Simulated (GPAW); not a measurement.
**Work function of tetragonal SnO monolayer at several levels**

Wanted: work functions and dipole of tetragonal SnO monolayer, with the cost of each level. Where a layer proves gapped, the work function hangs on where the smearing puts the Fermi level, and the band edges take its place.

Method: GPAW, PAW setups; layer in a repeated cell with vacuum, relaxation of atoms and in-plane cell, in the first sound run; inputs show where later runs differ, in GPAW 26.7.0.

This is a report of a sequence of runs, with most program output left out.

## Step 1: The structure

The cell holds 4 atoms: 2 Sn and 2 O. Its edges and angles: a = 3.850 Å, b = 3.850 Å, c = 19.414 Å, α = 90.0°, β = 90.0°, γ = 90.0°. Vacuum lies along c.

## Step 2: Relaxation

The atoms are relaxed first, since the surface dipole, and with it the work function, follows the positions of the outer layers.

File run.py:

```python
import json
import numpy as np
from ase import Atoms
from ase.filters import FrechetCellFilter
from ase.optimize import BFGS
from gpaw import GPAW, PW

slab = Atoms(
    ['Sn', 'O', 'O', 'Sn'],
    positions=[
        [1.92500, 0.00000, 9.00000],
        [0.00000, 0.00000, 9.70711],
        [1.92500, 1.92500, 9.70711],
        [0.00000, 1.92500, 10.41421]],
    cell=[[3.85, 0.0, 0.0], [0.0, 3.85, 0.0], [0.0, 0.0, 19.4142]],
    pbc=[True, True, True])

slab.calc = GPAW(mode=PW(600), xc='PBE', kpts={'size': (7, 7, 1), 'gamma': True},
                 occupations={'name': 'fermi-dirac', 'width': 0.05}, nbands='200%',
                 convergence={'density': 1e-05}, maxiter=200,
                 symmetry={'tolerance': 1e-3}, txt='slab.txt')
result = {}
# The in-plane cell is free; stress needs a cell that repeats along all three vectors
path = []
opt = BFGS(FrechetCellFilter(slab, mask=[1, 1, 0, 0, 0, 1]), maxstep=0.2)
opt.attach(lambda: path.append((slab.get_potential_energy(), slab.positions.tolist(), slab.get_forces().tolist())))
result['relaxed'] = bool(opt.run(fmax=0.02, steps=45))
result['path'] = path
result['cell'] = slab.cell.tolist()
print('in-plane lattice', slab.cell.cellpar().round(4)[[0, 1, 5]])
energy = slab.get_potential_energy()
fermi = slab.calc.get_fermi_level()
v = slab.calc.get_electrostatic_potential().mean((0, 1)) - fermi
n = slab.calc.get_pseudo_density().mean((0, 1))
L = slab.cell[2, 2]
z = np.arange(len(v)) * L / len(v)
low, high = slab.positions[:, 2].min(), slab.positions[:, 2].max()
below, above = np.interp([low - 6.8, high + 6.8], z, v)
slopes = [np.interp(x, z, np.gradient(v, z)) for x in (low - 6.8, high + 6.8)]
eps = np.array([[slab.calc.get_eigenvalues(k, s) for k in range(len(slab.calc.get_ibz_k_points()))]
                for s in range(slab.calc.get_number_of_spins())]) - fermi
top, bottom = eps[eps < 0].max(), eps[eps > 0].min()
dipole = slab.get_dipole_moment()[2]
print(f'energy {energy:.4f} eV, Fermi level {fermi:.4f} eV, dipole {dipole:.5f} e A')
print(f'potential 6.8 A off the faces, from the Fermi level: lower {below:.4f} eV, upper {above:.4f} eV')
print(f'slope of the potential there: lower {slopes[0]:.5f}, upper {slopes[1]:.5f} eV/A')
print(f'nearest levels on the mesh: {top:.4f} and {bottom:.4f} eV')
print('magnetic moment', round(slab.get_magnetic_moment(), 3))
result.update(energy=energy, fermi=fermi, dipole=dipole, below=below, above=above, slopes=slopes, edges=[top, bottom],
              z=z.tolist(), v=v.tolist(), n=n.tolist(), positions=slab.positions.tolist(),
              forces=slab.get_forces(apply_constraint=False).tolist(), moments=slab.get_magnetic_moments().tolist())
json.dump(result, open('result.json', 'w'))
```

The run is started by

```
OMP_NUM_THREADS=1 OPENBLAS_NUM_THREADS=1 python run.py
```

Elapsed: 14 min, on 1 thread of Arm Neoverse V1, shared host; peak memory 0.48 GiB.

Numbers from this step:

* dipole along the normal: 2.07e-4 e·Å
* levels nearest the Fermi level on the mesh: -1.421, 1.672 eV from the Fermi level

Electrostatic potential energy of an electron (without an applied field's), less the Fermi level, planar mean against z:

```
z (Å)  electrostatic potential energy of an electron (without an applied field's), less the Fermi level, planar mean (eV)
    0                                                                                                                4.08
    1                                                                                                                4.08
    2                                                                                                                4.08
    3                                                                                                                4.08
    4                                                                                                                4.08
    5                                                                                                                4.07
    6                                                                                                                4.01
    7                                                                                                                3.15
    8                                                                                                               -5.69
    9                                                                                                               -6.96
   10                                                                                                               -7.71
   11                                                                                                               -12.7
   12                                                                                                                1.50
   13                                                                                                                3.87
   14                                                                                                                4.06
   15                                                                                                                4.08
   16                                                                                                                4.08
   17                                                                                                                4.08
   18                                                                                                                4.08
   19                                                                                                                4.08
```

The pseudo valence density, planar mean by z:

```
z (Å)  pseudo valence density, planar mean (e/Å³)
 0.00                                           0
 0.52                                           0
 1.04                                           0
 1.56                                           0
 2.08                                           0
 2.60                                           0
 3.12                                      1.5e-6
 3.64                                      5.8e-6
 4.16                                      2.2e-5
 4.68                                      8.6e-5
 5.20                                      3.3e-4
 5.72                                     0.00128
 6.24                                     0.00484
 6.76                                      0.0177
 7.28                                      0.0589
 7.80                                       0.193
 8.32                                       0.823
 8.84                                       0.666
 9.36                                       0.734
 9.88                                       0.954
10.40                                       0.514
10.92                                        1.01
11.44                                       0.307
11.96                                      0.0867
12.48                                      0.0268
13.00                                     0.00750
13.52                                     0.00199
14.04                                      5.2e-4
14.56                                      1.3e-4
15.08                                      3.4e-5
15.60                                      8.7e-6
16.12                                      2.3e-6
16.64                                           0
17.16                                           0
17.68                                           0
18.20                                           0
18.72                                           0
19.24                                           0
```

The relaxation lowered the energy of the cell by 3.74 eV (energies extrapolated to zero smearing; the optimiser's log prints free energies). The largest force left on a free atom is 0.0025 eV/Å.

## Step 3: Plane waves, PBE

The work function is the vacuum plateau of the electrostatic potential less the Fermi level; a dipole layer lets the two faces have plateaus of their own.

This step: GPAW, PAW setups; slab in vacuum (GPAW 26.7.0).

The cell differs from the one that the last finished run ended in (c 19.414 → 20.393 Å).

Changes to run.py since step 2:

```diff
@@ -3,4 +3,2 @@
 from ase import Atoms
-from ase.filters import FrechetCellFilter
-from ase.optimize import BFGS
 from gpaw import GPAW, PW
@@ -10,22 +8,15 @@
     positions=[
-        [1.92500, 0.00000, 9.00000],
-        [0.00000, 0.00000, 9.70711],
-        [1.92500, 1.92500, 9.70711],
-        [0.00000, 1.92500, 10.41421]],
-    cell=[[3.85, 0.0, 0.0], [0.0, 3.85, 0.0], [0.0, 0.0, 19.4142]],
-    pbc=[True, True, True])
+        [1.88622, -0.00000, 9.00000],
+        [0.00000, 0.00000, 10.19631],
+        [1.88622, 1.88622, 10.19631],
+        [0.00000, 1.88622, 11.39260]],
+    cell=[[3.77244, 0.0, 0.0], [0.0, 3.77244, 0.0], [0.0, 0.0, 20.3926]],
+    pbc=[True, True, False])
 
-slab.calc = GPAW(mode=PW(600), xc='PBE', kpts={'size': (7, 7, 1), 'gamma': True},
+slab.calc = GPAW(mode=PW(500), xc='PBE', kpts={'size': (7, 7, 1), 'gamma': True},
                  occupations={'name': 'fermi-dirac', 'width': 0.05}, nbands='200%',
                  convergence={'density': 1e-05}, maxiter=200,
+                 poissonsolver={'dipolelayer': 'xy'},
                  symmetry={'tolerance': 1e-3}, txt='slab.txt')
 result = {}
-# The in-plane cell is free; stress needs a cell that repeats along all three vectors
-path = []
-opt = BFGS(FrechetCellFilter(slab, mask=[1, 1, 0, 0, 0, 1]), maxstep=0.2)
-opt.attach(lambda: path.append((slab.get_potential_energy(), slab.positions.tolist(), slab.get_forces().tolist())))
-result['relaxed'] = bool(opt.run(fmax=0.02, steps=45))
-result['path'] = path
-result['cell'] = slab.cell.tolist()
-print('in-plane lattice', slab.cell.cellpar().round(4)[[0, 1, 5]])
 energy = slab.get_potential_energy()
```

Run time: 48 s. Hardware: 1 thread; peak memory 0.26 GiB.

Numbers from this step:

```
dipole along the normal                    : 1.41e-4 e·Å
levels nearest the Fermi level on the mesh : -1.175, 1.912 eV from the Fermi level
upper work function                        : 4.327 eV
lower work function                        : 4.328 eV
upper ionisation energy                    : 5.502 eV
```

Table of electrostatic potential energy of an electron (without an applied field's), less the Fermi level, planar mean by z:

z (Å), electrostatic potential energy of an electron (without an applied field's), less the Fermi level, planar mean (eV) and a bar from the least value:
```
        0        4.3 ##############################
        1        4.3 ##############################
        2        4.3 ##############################
        3        4.3 ##############################
        4        4.3 ##############################
        5        4.3 ##############################
        6        4.3 ##############################
        7        4.1 ##############################
        8        1.1 ########################
        9      -12.8 
       10       -9.8 #####
       11       -8.2 ########
       12       -3.7 ################
       13        3.6 #############################
       14        4.3 ##############################
       15        4.3 ##############################
       16        4.3 ##############################
       17        4.3 ##############################
       18        4.3 ##############################
       19        4.3 ##############################
       20        4.3 ##############################
```

The pseudo valence density, planar mean by z:

```
z (Å)  pseudo valence density, planar mean (e/Å³)
 0.00                                           0
 0.57                                           0
 1.13                                           0
 1.70                                           0
 2.27                                           0
 2.64                                           0
 3.21                                           0
 3.78                                      2.7e-6
 4.34                                      1.0e-5
 4.91                                      4.4e-5
 5.48                                      1.9e-4
 6.04                                      8.3e-4
 6.61                                     0.00356
 7.18                                      0.0148
 7.55                                      0.0362
 8.12                                       0.130
 8.69                                       0.607
 9.25                                       0.777
 9.82                                       0.697
10.39                                       0.936
10.95                                       0.547
11.52                                       0.918
12.08                                       0.202
12.65                                      0.0554
13.03                                      0.0233
13.60                                     0.00576
14.16                                     0.00135
14.73                                      3.1e-4
15.29                                      7.1e-5
15.86                                      1.6e-5
16.43                                      3.9e-6
16.99                                      1.2e-6
17.56                                           0
17.94                                           0
18.50                                           0
19.07                                           0
19.64                                           0
20.20                                           0
```

The layer is gapped, so the Fermi level lies somewhere inside the gap, set by smearing and numerics, and these work functions are no property of the material; the band edges below the vacuum level are. The potential is flat to 6.7e-4 eV/Å where it is read, so the vacuum is wide enough.

## Step 4: Self-consistent run: xc = "vdW-DF2"

The same geometry under vdW-DF2, to see how far the functional moves the levels against the vacuum (the van der Waals functionals take revPBE setups).

Changes to run.py since step 3:

```diff
@@ -15,3 +15,3 @@
 
-slab.calc = GPAW(mode=PW(500), xc='PBE', kpts={'size': (7, 7, 1), 'gamma': True},
+slab.calc = GPAW(mode=PW(500), xc='vdW-DF2', kpts={'size': (7, 7, 1), 'gamma': True},
                  occupations={'name': 'fermi-dirac', 'width': 0.05}, nbands='200%',
```

It took 65 s on 1 thread; peak memory 0.48 GiB.

Numbers from this step:

```yaml
levels_nearest_the_fermi_level_on_the_mesh: -1.197, 1.881 eV from the Fermi level
upper_work_function: 4.672 eV
lower_work_function: 4.673 eV
upper_ionisation_energy: 5.869 eV
```

Electrostatic potential energy of an electron (without an applied field's), less the Fermi level, planar mean against z:

```
z (Å)  electrostatic potential energy of an electron (without an applied field's), less the Fermi level, planar mean (eV)
    0                                                                                                                4.67
    1                                                                                                                4.67
    2                                                                                                                4.67
    3                                                                                                                4.67
    4                                                                                                                4.67
    5                                                                                                                4.67
    6                                                                                                                4.64
    7                                                                                                                4.34
    8                                                                                                                1.22
    9                                                                                                               -12.7
   10                                                                                                               -9.56
   11                                                                                                               -8.16
   12                                                                                                               -3.58
   13                                                                                                                3.83
   14                                                                                                                4.59
   15                                                                                                                4.66
   16                                                                                                                4.67
   17                                                                                                                4.67
   18                                                                                                                4.67
   19                                                                                                                4.67
   20                                                                                                                4.67
```

The pseudo valence density, planar mean oscillates, so the rows of the table below give means over windows of 1 Å about each position, cut where the curve ends. Its maxima inside the range that stand out by 2 % of the span (Å: e/Å³): 9.1: 0.995, 10.2: 1.07, 11.3: 0.995. Its minima: 9.6: 0.519, 10.8: 0.519.

The pseudo valence density, planar mean by z; means over each step:

z (Å), pseudo valence density, planar mean (e/Å³) and a bar:
```
        4       0.00 
        5       0.00 
        6       0.00 
        7       0.01 
        8       0.13 #####
        9       0.74 ###########################
       10       0.81 ##############################
       11       0.73 ###########################
       12       0.36 #############
       13       0.03 #
       14       0.00 
       15       0.00 
       16       0.00
```

Force by atom:

```
atom  x (eV/Å)  y (eV/Å)  z (eV/Å)   size
 Sn1     0.000     0.000    -0.909  0.909
  O2     0.000     0.000     0.000  0.000
  O3     0.000     0.000     0.000  0.000
 Sn4     0.000     0.000     0.909  0.909
```

The highest filled level lies 1.20 eV under the Fermi level, so the ionisation energy from the upper face is 4.672 + 1.20 = 5.869 eV, against 5.502 eV in the base run.

[end of part 1 of 3]

[Logs are printed without paths, hosts, clocks, repeated set-up lines and the standing remarks that a program may print on its own settings, such as how far it seeks lower states.]

[Hosts, paths, dates, database ids (printed as entryN), source tags and the programs' standing remarks are cut or masked in the printed files.]
